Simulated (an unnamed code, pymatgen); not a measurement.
## NaCu2Se2: calculated diffraction lines

Space group Fmmm (no. 69), a = 5.3720 Å, b = 5.3731 Å, c = 13.0865 Å.

```
site  atom    x    y       z
  8i    Se  1/2    0  0.3661
  8f    Cu  3/4  1/4     1/4
  4b    Na  1/2    0       0
```

A made-up structure: cell and coordinates come from a PBEsol relaxation of a made-up starting structure.

Give the powder pattern for Cu Kα (mean) X-rays, λ = 1.54184 Å, 2θ from 0° to 80° (lines of intensity 0.1 or more; isotropic B of 0.94 Å² (Se), 1.25 Å² (Cu) and 1.4 Å² (Na)).

```csv
2θ (°),d (Å),I,hkl
13.533,6.5432,100.0,002
24.398,3.6484,39.1,111
31.221,2.8648,71.7,113
33.351,2.6866,1.3,020
33.358,2.6860,1.3,200
36.142,2.4852,20.5,022
36.149,2.4848,20.5,202
41.398,2.1811,1.2,006
41.916,2.1553,12.9,115
43.592,2.0762,40.1,024
43.598,2.0760,40.1,204
47.890,1.8995,41.8,220
49.999,1.8242,11.9,222
54.165,1.6933,11.9,026
54.170,1.6932,11.9,206
54.456,1.6850,3.8,131
54.466,1.6847,3.8,311
54.722,1.6774,8.3,117
56.234,1.6358,10.8,008
58.278,1.5832,10.0,133
58.287,1.5830,10.0,313
65.121,1.4324,0.9,226
65.496,1.4251,2.8,135
65.505,1.4250,2.8,315
66.976,1.3972,0.2,028
66.981,1.3971,0.2,208
69.179,1.3580,0.1,119
70.046,1.3433,5.4,040
70.063,1.3430,5.4,400
71.730,1.3158,1.6,042
71.746,1.3156,1.6,402
72.186,1.3086,1.9,0 0 10
75.415,1.2604,1.3,331
75.630,1.2574,2.9,137
75.638,1.2573,2.9,317
76.917,1.2395,14.0,228
78.679,1.2161,3.6,333
79.834,1.2014,0.2,240
79.846,1.2013,0.2,420
```

The strongest lines are 002 at 13.53°, 113 at 31.22° and 220 at 47.89°. These are simulated lines (pymatgen; kinematic powder X-ray diffraction, neutral independent atoms without anomalous dispersion, Lorentz-polarisation factor of an unpolarised beam without monochromator).

Intensity goes as |F|² × multiplicity × Lorentz-polarisation factor, with F = Σ f exp(−B s²) × Σ exp 2πi(hx + ky + lz) over the elements, s = sin θ/λ (f in electrons):

| hkl | s (Å⁻¹) | Se: f·T × phase sum | Cu: f·T × phase sum | Na: f·T × phase sum | abs F | m | LP | I |
| --- | --- | --- | --- | --- | --- | --- | --- | --- |
| 002 | 0.076 | 32.23 × (-0.89) | 27.59 × (-8.00) | 10.06 × (4.00) | 209.2 | 2 | 141.1 | 100.0 |
| 204 | 0.241 | 24.01 × (-7.80) | 20.48 × (-8.00) | 7.13 × (4.00) | 322.6 | 4 | 11.9 | 40.1 |
| 202 | 0.201 | 25.92 × (-0.89) | 22.35 × (8.00) | 7.85 × (4.00) | 187.1 | 4 | 18.1 | 20.5 |

For 002, |F| is 40 % of what all atoms in phase would give; for 202 it is 45 %.

Give the powder pattern for neutrons of λ = 2.41 Å, 2θ from 0° to 80° (lines of intensity 1 or more; isotropic B of 1.07 Å² (Se), 1.13 Å² (Cu) and 1.24 Å² (Na)).

| 2θ (°) | d (Å) | I | hkl |
| --- | --- | --- | --- |
| 21.224 | 6.5432 | 80.9 | 002 |
| 38.572 | 3.6484 | 27.1 | 111 |
| 43.224 | 3.2716 | 1.4 | 004 |
| 49.747 | 2.8648 | 95.3 | 113 |
| 53.298 | 2.6866 | 1.3 | 020 |
| 53.311 | 2.6860 | 1.3 | 200 |
| 58.007 | 2.4852 | 39.2 | 022 |
| 58.018 | 2.4848 | 39.2 | 202 |
| 67.074 | 2.1811 | 2.2 | 006 |
| 67.985 | 2.1553 | 26.1 | 115 |
| 70.954 | 2.0762 | 71.3 | 024 |
| 70.964 | 2.0760 | 71.2 | 204 |
| 78.748 | 1.8995 | 100.0 | 220 |

The strongest lines are 220 at 78.75°, 113 at 49.75° and 002 at 21.22°. These are simulated lines (pymatgen; kinematic powder neutron diffraction, constant wavelength, bound coherent scattering lengths of natural elements, Lorentz factor 1/(sin² θ cos θ), nuclear scattering alone).

Intensity goes as |F|² × multiplicity × Lorentz factor, with F = Σ b exp(−B s²) × Σ exp 2πi(hx + ky + lz) over the elements, s = sin θ/λ (b in fm):

| hkl | s (Å⁻¹) | Se: b·T × phase sum | Cu: b·T × phase sum | Na: b·T × phase sum | abs F | m | L | I |
| --- | --- | --- | --- | --- | --- | --- | --- | --- |
| 220 | 0.263 | 7.40 × (8.00) | 7.14 × (8.00) | 3.33 × (4.00) | 129.6 | 4 | 3.2 | 100.0 |
| 024 | 0.241 | 7.49 × (-7.80) | 7.23 × (-8.00) | 3.38 × (4.00) | 102.8 | 4 | 3.6 | 71.3 |
| 004 | 0.153 | 7.77 × (-7.80) | 7.52 × (8.00) | 3.53 × (4.00) | 13.6 | 2 | 7.9 | 1.4 |

For 220, |F| is 100 % of what all atoms in phase would give; for 004 it is 10 %.

Scattering powers: Se Z = 34, b = 7.97 fm, Cu Z = 29, b = 7.718 fm and Na Z = 11, b = 3.63 fm.

Run times and hardware (NaCu2Se2), all on 4 threads of Arm Neoverse V2, shared host:

| program | run | level | atoms | k-mesh | cutoff | wall time |
| --- | --- | --- | --- | --- | --- | --- |
| pymatgen | X-ray powder pattern | – | – | – | – | 1.1 s |
| pymatgen | neutron powder pattern | – | – | – | – | 1.1 s |
| unnamed code | cell relaxation | PBEsol, spin-polarised | 5 | 7×7×7 | 420 eV | 56 s |

[Logs are printed without paths, hosts, clocks, repeated set-up lines and the standing remarks that a program may print on its own settings, such as how far it seeks lower states.]

[A formula made up here can match a known compound.]
